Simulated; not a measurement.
**2H-TaSe2 bilayer (AA) in a perpendicular field**

What dipole does a perpendicular field induce in the 2H-TaSe2 bilayer (AA)? A positive field points along +c.

Calculated with an electronic-structure code; plane-wave DFT, PBE-D3(BJ), built-in PAW.

## Step 1: The structure

The cell holds 6 atoms: 4 Se and 2 Ta. Its edges and angles: a = 3.470 Å, b = 3.470 Å, c = 52.235 Å, α = 90.0°, β = 90.0°, γ = 120.0°. Regions: layer 1: 2H-TaSe2, 3 atoms (2 Se and 1 Ta); layer 2: 2H-TaSe2, 3 atoms (2 Se and 1 Ta). Vacuum lies along c.

Coordinates:

```cif
data_structure
_symmetry_space_group_name_H-M 'P 1'
_symmetry_Int_Tables_number 1
_cell_length_a 3.4700
_cell_length_b 3.4700
_cell_length_c 52.2354
_cell_angle_alpha 90.000
_cell_angle_beta 90.000
_cell_angle_gamma 120.000
_cell_volume 544.70
loop_
_atom_site_label
_atom_site_type_symbol
_atom_site_fract_x
_atom_site_fract_y
_atom_site_fract_z
_atom_site_occupancy
Se1 Se 0.33333 0.66667 0.39820 1
Ta2 Ta 0.00000 0.00000 0.43426 1
Se3 Se 0.33333 0.66667 0.47033 1
Se4 Se 0.33333 0.66667 0.52967 1
Ta5 Ta 0.00000 0.00000 0.56574 1
Se6 Se 0.33333 0.66667 0.60180 1
```

## Step 2: Relaxing the slab

The starting cell is a guess, so the in-plane lattice and the atoms are relaxed first, with the slab cut off from its images along the normal.

Contents of input.yaml:

```yaml
crystal:
  lattice:
    - [3.47, 0.0, 0.0]
    - [-1.735, 3.0051081511, 0.0]
    - [0.0, 0.0, 52.2353743538]
  atoms:
    - { symbol: Se, position: [0.3333333333, 0.6666666667, 0.3981975865] }
    - { symbol: Ta, position: [0.0, 0.0, 0.4342621043], spin: 1.0 }
    - { symbol: Se, position: [0.3333333333, 0.6666666667, 0.4703266221] }
    - { symbol: Se, position: [0.3333333333, 0.6666666667, 0.5296733779] }
    - { symbol: Ta, position: [0.0, 0.0, 0.5657378957], spin: -1.0 }
    - { symbol: Se, position: [0.3333333333, 0.6666666667, 0.6018024135] }
  periodic: [true, true, false]
magnetization:
  spin_polarized: true
kpoints:
  mp_grid: { grid: [12, 12, 1] }
hamiltonian:
  xc: pbe
  dispersion: d3bj
scf:
  occupations: { method: fermi_dirac, width: 0.05 }
  convergence: { dr2_threshold: 1.0e-09 }
relax:
  f_tol: 0.004
  max_steps: 90
  cell: {}
output:
  write_potential: true
  write_density: true
  volumetric_format: npy
```

Run with:

```console
> dft run input.yaml --threads 4 --pin off --max-ram 12288MiB --backend cpu --events-out ev --progress --plain --runs-dir out
```

Numbers of over 12 decimals in the logs are rounded to 6 here.

The log of the run:

```text
Warning: relax.cell: scf.convergence.dr2_threshold = 1e-9 eV is looser than the 1.40905046054e-10 eV advised for a relaxation that steers and ends on the stress (1e-10 eV for each atom of the cell: 6, times the square of relax.cell.stress_2d_tol = 0.05 N/m over 20.6 Å (the atoms' height at the walk's start and 5 Å past either face), 2.423e-2 GPa, over a crystal's default 0.05). What an SCF threshold leaves in a stress goes as its square root, and in the free energy as the threshold itself, and one threshold admits the most on a small cell: [figures from the program's tests cut] Set scf.convergence.dr2_threshold to 1.40905046054e-10 eV or tighter. [rest of the remark cut]
Engine: dft, x86_64-unknown-linux-gnu
Pseudopotentials: kind: paw
Pseudopotential: Se, paw, valence charge 16, recommended cutoff 420 eV (normal), Se.paw
Pseudopotential: Ta, paw, valence charge 13, recommended cutoff 420 eV (normal), Ta.paw
Functional definition: PBE
  parameter kappa = 0.804
  parameter beta = 0.066725
  exchange = pbe_x(kappa = kappa, mu = beta*pi^2/3)
  correlation = pbe_c(beta = beta)
Crystal: 6 atoms, lattice volume = 544.696 Å³
Basis set: ecut = 420 eV, 10609 PW (Γ), exchange–correlation on 48×48×720 points (8 copies of the dense FFT grid, shifted against one another)
Bands: 56, of which v1, the nominal top of the filled ones, is band 45 counted from 1 (44 counted from 0)
Symmetry: 6 space group operations
Space group: P3m1 (ITA 156), of the structure as read, at distance tolerance 8.2e-5 Å
Magnetic group: BNS 187.212 (UNI 1442), of the structure as read, at distance tolerance 8.2e-5 Å
k-points: 19 of 144 (time reversal used)
Non-local potential: Se, projectors of the file, l = 0: 2, l = 1: 2, l = 2: 3, l = 3: 1
Non-local potential: Ta, projectors of the file, l = 0: 3, l = 1: 2, l = 2: 2, l = 3: 1
PAW form: soft (Blöchl's): semilocal exchange-correlation on the pseudo side does not see the compensation charge
PAW one-centre angular grid: Se, 590 points (default); XC on 64 Gauss nodes
PAW one-centre angular grid: Ta, 590 points (default); XC on 64 Gauss nodes
Initial density: superposition of atomic densities (neutral atoms: chi_scale 0, normalization atom)
Starting moments: Σ|m| = 2 μB on 2 of 6 sites
Initial wavefunctions: pseudopotential atomic-orbital guess
Functional: x = pbe(κ = 0.804, μ = 0.219515), c = pbe(β = 0.066725)
iter 1 solved again at ethr=2.85e-3 eV; its pass at ethr=3.10e-3 eV (dr2=2.56e0 eV) is discarded
SCF iter   1: F=—  HF=-41747.261105 eV  |F-HF|=—  |Δ(HF+E_count)|=         —  Δρ=9.40e-3 (↑9.40e-3 ↓9.40e-3)  dr2=2.56e0  dr2_m=5.11e-2  M=-0.000 μB ∫|m|=1.603 μB  β_m=0.30  ethr=2.85e-3  ⟨swp⟩=1.9  Hψ=13261  notcnv=0
Mixer restart at iter 1: flushing history
preconditioner: auto → Resta (q_TF=auto, 2.021 Å⁻¹)  ε∞=2.2  [insulator: Δε(μ)=0.159 eV  Ē_g=8.323 eV  σ=0.050 eV  W_gap=0.66  n_scr=32 (ndim 8)  ℏωp=9.3 eV  f_vac=0.724  D(μ)=2.09/eV (n_scr^D=12)  ε∞_Penn≈2.2  vacuum switching on, ρ_ref=5.0e-3 e/Å³]
spin=Collinear: Resta preconditioning applied to the charge; magnetization (m = ρ↑ − ρ↓) channel mixes plain (no charge-response kernel on spin).
SCF iter   2: F=—  HF=-41746.755293 eV  |F-HF|=—  |Δ(HF+E_count)|=   5.06e-1  Δρ=5.77e-3 (↑5.73e-3 ↓5.77e-3)  dr2=7.88e-1  dr2_m=2.57e-2  M=-0.001 μB ∫|m|=1.533 μB  β_m=0.45  ethr=2.84e-3  ⟨swp⟩=3.5  Hψ=3369  notcnv=0
SCF iter   3: F=—  HF=-41746.615026 eV  |F-HF|=—  |Δ(HF+E_count)|=   1.40e-1  Δρ=2.76e-3 (↑2.76e-3 ↓2.76e-3)  dr2=5.14e-1  dr2_m=7.45e-3  M=0.001 μB ∫|m|=1.421 μB  β_m=0.44  ethr=8.75e-4  ⟨swp⟩=3.4  Hψ=4341  notcnv=0  defer=54
SCF iter   4: F=—  HF=-41746.619780 eV  |F-HF|=—  |Δ(HF+E_count)|=   4.75e-3  Δρ=1.87e-3 (↑1.87e-3 ↓1.85e-3)  dr2=4.94e-1  dr2_m=3.17e-3  M=0.002 μB ∫|m|=1.387 μB  β_m=0.36  ethr=5.71e-4  ⟨swp⟩=3.9  Hψ=3429  notcnv=0  defer=64
SCF iter   5: F=—  HF=-41746.621626 eV  |F-HF|=—  |Δ(HF+E_count)|=   1.85e-3  Δρ=1.77e-3 (↑1.21e-3 ↓1.77e-3)  dr2=1.87e0  dr2_m=2.74e-3  M=-0.007 μB ∫|m|=1.300 μB  β_m=0.24  ethr=5.49e-4  ⟨swp⟩=2.9  Hψ=3222  notcnv=0  defer=62  recentre
SCF iter   6: F=—  HF=-41746.600537 eV  |F-HF|=—  |Δ(HF+E_count)|=   2.11e-2  Δρ=1.18e-3 (↑1.18e-3 ↓1.09e-3)  dr2=1.65e-1  dr2_m=2.07e-3  M=0.003 μB ∫|m|=1.346 μB  β_m=0.34  ethr=5.49e-4  ⟨swp⟩=2.8  Hψ=2728  notcnv=0  defer=62
SCF iter   7: F=—  HF=-41746.611682 eV  |F-HF|=—  |Δ(HF+E_count)|=         —  Δρ=8.20e-4 (↑8.20e-4 ↓7.51e-4)  dr2=1.13e-2  dr2_m=2.92e-3  M=0.002 μB ∫|m|=1.173 μB  β_m=0.34  ethr=1.84e-4  ⟨swp⟩=2.3  Hψ=3086  notcnv=0  defer=64
SCF iter   8: F=—  HF=-41746.611716 eV  |F-HF|=—  |Δ(HF+E_count)|=   3.42e-5  Δρ=5.48e-4 (↑5.47e-4 ↓5.48e-4)  dr2=2.42e-4  dr2_m=1.44e-3  M=0.001 μB ∫|m|=1.145 μB  β_m=0.67  ethr=1.26e-5  ⟨swp⟩=2.1  Hψ=2875  notcnv=0  defer=64
SCF iter   9: F=—  HF=-41746.613092 eV  |F-HF|=—  |Δ(HF+E_count)|=   1.38e-3  Δρ=3.10e-4 (↑3.10e-4 ↓2.92e-4)  dr2=4.88e-4  dr2_m=4.45e-4  M=0.000 μB ∫|m|=1.067 μB  β_m=0.63  ethr=2.69e-7  ⟨swp⟩=3.6  Hψ=4740  notcnv=0  defer=64
SCF iter  10: F=—  HF=-41746.613649 eV  |F-HF|=—  |Δ(HF+E_count)|=   5.57e-4  Δρ=1.93e-4 (↑1.93e-4 ↓1.66e-4)  dr2=1.44e-4  dr2_m=1.58e-4  M=-0.000 μB ∫|m|=1.007 μB  β_m=0.82  ethr=2.69e-7  ⟨swp⟩=3.0  Hψ=4486  notcnv=0  defer=64
SCF iter  11: F=—  HF=-41746.614207 eV  |F-HF|=—  |Δ(HF+E_count)|=   5.59e-4  Δρ=1.49e-4 (↑1.04e-4 ↓1.49e-4)  dr2=6.27e-4  dr2_m=6.39e-5  M=-0.001 μB ∫|m|=0.937 μB  β_m=0.68  ethr=1.60e-7  ⟨swp⟩=3.2  Hψ=4666  notcnv=0  defer=64
SCF iter  12: F=—  HF=-41746.614417 eV  |F-HF|=—  |Δ(HF+E_count)|=   2.10e-4  Δρ=1.08e-4 (↑1.08e-4 ↓7.36e-5)  dr2=3.45e-4  dr2_m=3.53e-5  M=-0.000 μB ∫|m|=0.885 μB  β_m=0.40  ethr=1.60e-7  ⟨swp⟩=3.1  Hψ=4149  notcnv=0  defer=64
SCF iter  13: F=—  HF=-41746.614635 eV  |F-HF|=—  |Δ(HF+E_count)|=   2.18e-4  Δρ=6.00e-5 (↑5.79e-5 ↓6.00e-5)  dr2=3.13e-5  dr2_m=1.66e-5  M=-0.001 μB ∫|m|=0.820 μB  β_m=0.57  ethr=1.60e-7  ⟨swp⟩=2.8  Hψ=4171  notcnv=0  defer=64
SCF iter  14: F=—  HF=-41746.614787 eV  |F-HF|=—  |Δ(HF+E_count)|=   1.52e-4  Δρ=4.02e-5 (↑3.42e-5 ↓4.02e-5)  dr2=2.80e-5  dr2_m=6.03e-6  M=-0.001 μB ∫|m|=0.739 μB  β_m=0.55  ethr=3.48e-8  ⟨swp⟩=4.6  Hψ=5192  notcnv=0  defer=64
SCF iter  15: F=—  HF=-41746.614831 eV  |F-HF|=—  |Δ(HF+E_count)|=   4.36e-5  Δρ=3.60e-5 (↑3.60e-5 ↓1.84e-5)  dr2=2.20e-4  dr2_m=2.96e-6  M=-0.000 μB ∫|m|=0.678 μB  β_m=0.51  ethr=3.11e-8  ⟨swp⟩=3.9  Hψ=4885  notcnv=0  defer=64  recentre
[...]
relax step   4: F+E_penalty+E_count = -41747.85673493 eV  Δ(F+E_penalty+E_count) = -1.027e-2 eV  max|allowed force component| = 2.762e-2 eV/Å  Δτ_max = 0.0765 Å  P = +0.036 N/m  Ω = 532.169 Å³  energy of the carried Pulay correction = +4.119e-4 eV  fix = [c, alpha, beta]  reactions: c +0.000 N/m  (10 SCF iters, accepted)
[...]
relax step   5: F+E_penalty+E_count = -41747.85705025 eV  Δ(F+E_penalty+E_count) = -3.153e-4 eV  max|allowed force component| = 5.826e-3 eV/Å  Δτ_max = 0.0149 Å  P = -0.044 N/m  Ω = 532.599 Å³  energy of the carried Pulay correction = +3.976e-4 eV  fix = [c, alpha, beta]  reactions: c -0.000 N/m  (10 SCF iters, accepted)
[...]
relax step   6: F+E_penalty+E_count = -41747.85707669 eV  Δ(F+E_penalty+E_count) = -2.645e-5 eV  max|allowed force component| = 9.745e-4 eV/Å  Δτ_max = 0.0034 Å  P = +0.011 N/m  Ω = 532.335 Å³  energy of the carried Pulay correction = +4.064e-4 eV  fix = [c, alpha, beta]  reactions: c +0.000 N/m  (7 SCF iters, accepted)
Initial wavefunctions: pseudopotential atomic-orbital guess (no wavefunctions were taken with the density)
iter 1 solved again at ethr=3.48e-7 eV; its pass at ethr=3.10e-3 eV (dr2=3.14e-4 eV) is discarded
SCF iter   1: F=—  HF=-41747.856740 eV  |F-HF|=—  |Δ(HF+E_count)|=         —  Δρ=6.55e-6 (↑6.55e-6 ↓6.55e-6)  dr2=1.13e-7  dr2_m=1.70e-10  M=0.000 μB ∫|m|=0.000 μB  β_m=0.65  ethr=3.48e-7  ⟨swp⟩=7.4  Hψ=19467  notcnv=0  defer=2
eigensolver tolerance schedule: the retry pair's looser diagonalisation over-reported the residual by 2778.38 of it (diagonalisation noise at 0.45 of the residual, at the tolerance the schedule requests for it); recorded, not acted on — ethr = c·dr2/N_el stays at c = 1.0e-1
preconditioner: auto → LDOS  [metal: Δε(μ)=0.033 eV  Ē_g=8.784 eV  σ=0.050 eV  W_gap=0.16  n_scr=26 (ndim 8)  ℏωp=9.4 eV  f_vac=0.736  D(μ)=5.36/eV (n_scr^D=22)]
spin=Collinear: LDOS preconditioning applied to the charge; magnetization (m = ρ↑ − ρ↓) channel mixes plain (no charge-response kernel on spin).
SCF iter   2: F=—  HF=-41747.856623 eV  |F-HF|=—  |Δ(HF+E_count)|=   1.17e-4  Δρ=2.44e-6 (↑2.44e-6 ↓2.43e-6)  dr2=2.85e-8  dr2_m=1.15e-10  M=0.000 μB ∫|m|=0.000 μB  β_m=0.49  ethr=1.25e-10  ⟨swp⟩=5.3  Hψ=6825  notcnv=0  defer=2
SCF iter   3: F=—  HF=-41747.856623 eV  |F-HF|=—  |Δ(HF+E_count)|=   1.07e-8  Δρ=1.24e-6 (↑1.24e-6 ↓1.24e-6)  dr2=4.15e-9  dr2_m=8.65e-11  M=0.000 μB ∫|m|=0.000 μB  β_m=0.60  ethr=3.17e-11  ⟨swp⟩=2.8  Hψ=4125  notcnv=0  defer=2
SCF iter   4: F=-41747.856623 eV  HF=-41747.856623 eV  |F-HF|=2.69e-9  |Δ(HF+E_count)|=   9.65e-9  Δρ=1.53e-7 (↑1.53e-7 ↓1.53e-7)  dr2=1.09e-10  dr2_m=2.59e-11  M=0.000 μB ∫|m|=0.000 μB  ethr=1.11e-12  ⟨swp⟩=15.8  Hψ=17868  notcnv=0
the starting moments were not kept: the SCF closed with an absolute magnetisation of 8.8e-5 μB, where they sum to 2 μB in size (2 sites). That is at most 0.1 of that sum. Measured as dr2_m measures the in/out step, that magnetisation stands 5.1e-10 eV from none, at or under the dr2_threshold of 1.0e-9 eV: it is no larger than a step whose dr2_m would equal this threshold.
SCF 7 converged in 4 iterations: F = -41747.856623 eV  dr2 = 1.09e-10
relax step   7: F+E_penalty+E_count = -41747.85662305 eV  Δ(F+E_penalty+E_count) = +4.536e-4 eV  max|allowed force component| = 8.967e-4 eV/Å  Δτ_max = 0.0000 Å  P = +0.012 N/m  Ω = 532.335 Å³  fix = [c, alpha, beta]  reactions: c +0.000 N/m  stress off target by 1.22e-2 N/m on what of the cell is left free  SCF on the basis re-selected at this cell (its energy is not comparable with the rows above)  (4 SCF iters)
basis re-selected at this cell: Δ(F+E_penalty+E_count) = +4.536e-4 eV, ΔP = +0.001 N/m vs the last step (what re-selecting the basis moved, of the pressure what is left beyond the Pulay correction that the steps carried, after the strain that the cell walked since its last selection, with what the two solves' SCF thresholds leave and, on support functions, any second-order correction that the steps lacked; it is no m [...]
WARN: The output density's exchange-correlation potential varies sharply where the density is thin. Do not read a vacuum level from v_tot or v_xc, or from such a field of the output density. On a cell that repeats whose density bears no net charge and no dipole along the vacuum's axis use v_es (v_loc + v_h of the components); under efield.dipole_correction with no amplitude use v_es + v_field, which holds any externa [...]
SCF converged after 4 iterations
Magnetization: 0.0000 μB (45.0000 up, 45.0000 down)
Absolute magnetization: 0.0001 μB (∫|ρ↑−ρ↓|, with the PAW one-centre terms)
Spin contamination: 0.0000 ħ² per cell (⟨S²⟩ above its minimum at these occupations)
Per-site moments (μB) at R_I (Å): [(9.408050903578466e-7, 1.073659), (2.1253210220995872e-5, 1.069741), (1.0434482522425468e-6, 1.069741), (-9.878579213554659e-7, 1.069741), (-2.0679641865020183e-5, 1.069741), (-8.968276168297067e-7, 1.073659)]
Free energy (F): -41747.856623 eV
Harris-Foulkes:  -41747.856623 eV  (|F-HF|=2.69e-9)
Internal energy: -41747.813944 eV  (E = F + TS)
E sigma→0 (E₀):  -41747.835284 eV
Entropy (-TS):   -0.042679 eV (-7.113 meV/atom)
Fermi energy:    -5.385146 eV
--- Per-component energies (eV) ---
  E_band       = -3230.268695
  E_kinetic    = 1208.342279
  E_local      = -641997.029936  (includes V_loc(G=0)·N_el)
  E_nonlocal   = -2354.771443
  E_hartree    = 320032.907889
  E_xc         = -855.513270
  E_vxc        = -803.098706  (∫ρ·V_xc dr)
  E_paw        = -24437.941518  (= ΣΔE_a)
  E_vpaw       = 650.475599  (= ΣTr[D̂ρ^β])
  E_aug_tail   = -0.001965  (compensation charges beyond the density's cutoff)
  E_ewald      = 306658.376665
  E_disp       = -2.182645  (pairwise vdW)
  E_smearing   = -0.042679  (= −TS)
  E_closure    = 0.000000  (closes the sum)
  Σ components = -41747.856623   (vs F -41747.856623, Δ=0.00e0)
--- Forces (eV/Å), atoms counted from 1 ---
  atom   1  Se     0.00000000    -0.00000000     0.00084916
  atom   2  Ta    -0.00000000    -0.00000000    -0.00043696
  atom   3  Se     0.00000000    -0.00000000    -0.00089638
  atom   4  Se     0.00000000    -0.00000000     0.00089672
  atom   5  Ta     0.00000000    -0.00000000     0.00043678
  atom   6  Se     0.00000000    -0.00000000    -0.00084919
  max |Σ_I F_I| component: 1.32e-7 eV/Å
--- 2D stress c σ (N/m, compression-positive) ---
        0.012200       0.000000       0.000000
        0.000000       0.012200       0.000000
        0.000000       0.000000       0.000000
  P = ½ c Tr σ = 0.0122 N/m
--- Band table (eV; the first three rows and the last of 38) ---
  k-point 0 ↑: bands = [... 41 lower, -6.2184, -6.1904, -6.1904, -4.9451, -4.3940, -2.1789, -2.1789, -2.1127, ... 7 higher]
  k-point 1 ↑: bands = [... 41 lower, -6.3572, -6.3280, -6.0826, -4.9783, -4.5094, -2.4716, -2.3150, -2.3133, ... 7 higher]
  k-point 2 ↑: bands = [... 41 lower, -6.7431, -6.6495, -6.1547, -5.1688, -4.8886, -2.8865, -2.5418, -2.4063, ... 7 higher]
  k-point 18 ↓: bands = [... 41 lower, -8.1080, -7.4438, -6.8715, -4.7546, -4.6778, -3.1490, -3.1450, -1.9591, ... 7 higher]
  the weakly bound empty levels are not read free of the cell's end (no_gap_told)
--- Relaxed structure (6 steps of the walk, 6 accepted, 1 SCFs on fresh bases) ---
  F+E_penalty+E_count = -41747.85662305 eV   max|allowed force component| = 8.967e-4 eV/Å   (the final SCF, on the basis selected at the relaxed cell)
  cell:  # Å, volume = 532.3349 Å³
    - [3.430400, 0.0, 0]
    - [-1.715200, 2.970814, 0]
    - [0, 0, 52.2353743538]
  atoms:
    - { symbol: Se, position: [0.333333, 0.666667, 0.402351] }
    - { symbol: Ta, position: [4.673709381194994e-19, -2.878355989888597e-17, 0.434682] }
    - { symbol: Se, position: [0.333333, 0.666667, 0.466731] }
    - { symbol: Se, position: [0.333333, 0.666667, 0.533269] }
    - { symbol: Ta, position: [-4.673709210392032e-19, -2.8783559898885975e-17, 0.565318] }
    - { symbol: Se, position: [0.333333, 0.666667, 0.597649] }
```

Run time: 3.1 min. Hardware: 4 threads of Intel Xeon Platinum 8488C (Sapphire Rapids), shared host; peak memory 1.6 GiB; 12 min of CPU time.

The steps of the relaxation:

```
step  energy less that of the first step (eV)  largest force component (eV/Å)  volume (Å³)
   1                                   0.0000                          2.7688       544.70
   2                                  -1.2247                          0.4081       536.91
   3                                  -1.2316                          0.1654       531.14
   4                                  -1.2419                          0.0276       532.17
   5                                  -1.2422                          0.0058       532.60
   6                                  -1.2422                          0.0010       532.33
  7*                                  -1.2418                          0.0009       532.33
```

Relaxation steps marked * repeat the geometry before them on a plane-wave basis chosen anew for their cell, so energy and pressure can jump there.

The run keeps the 6 symmetry operations that it works with, so distortions that break them were not tested.

```
cell as run  before  after  change
      a (Å)   3.470  3.430  -1.1 %
      b (Å)   3.470  3.430  -1.1 %
```

The atoms that moved most (Å, along periodic axes as changes of fractional coordinates times the final cell, across vacuum about the mean position):

```
atom     dx     dy      dz  length
 Se6  0.000  0.000  -0.217   0.217
 Se1  0.000  0.000   0.217   0.217
 Se4  0.000  0.000   0.188   0.188
 Se3  0.000  0.000  -0.188   0.188
 Ta2  0.000  0.000   0.022   0.022
 Ta5  0.000  0.000  -0.022   0.022
```

Final coordinates:

```cif
data_structure
_symmetry_space_group_name_H-M 'P 1'
_symmetry_Int_Tables_number 1
_cell_length_a 3.4304
_cell_length_b 3.4304
_cell_length_c 52.2354
_cell_angle_alpha 90.000
_cell_angle_beta 90.000
_cell_angle_gamma 120.000
_cell_volume 532.33
loop_
_atom_site_label
_atom_site_type_symbol
_atom_site_fract_x
_atom_site_fract_y
_atom_site_fract_z
_atom_site_occupancy
Se1 Se 0.33333 0.66667 0.40235 1
Ta2 Ta 0.00000 0.00000 0.43468 1
Se3 Se 0.33333 0.66667 0.46673 1
Se4 Se 0.33333 0.66667 0.53327 1
Ta5 Ta 0.00000 0.00000 0.56532 1
Se6 Se 0.33333 0.66667 0.59765 1
```

Numbers from this step:

- energy at zero smearing: -41747.8353 eV

The lattice constant a goes from 3.470 to 3.430 Å.

(Continued in part 2 of 3.)

[Logs are printed without paths, hosts, clocks, repeated set-up lines and the standing remarks that a program may print on its own settings, such as how far it seeks lower states.]

[Hosts, paths, dates, database ids (printed as entryN), source tags and the programs' standing remarks are cut or masked in the printed files.]

[Maps of the electrostatic potential energy from the program leave out the sawtooth potential of an applied field or a dipole correction, so their vacuum need not be flat; planar profiles and work functions include it.]
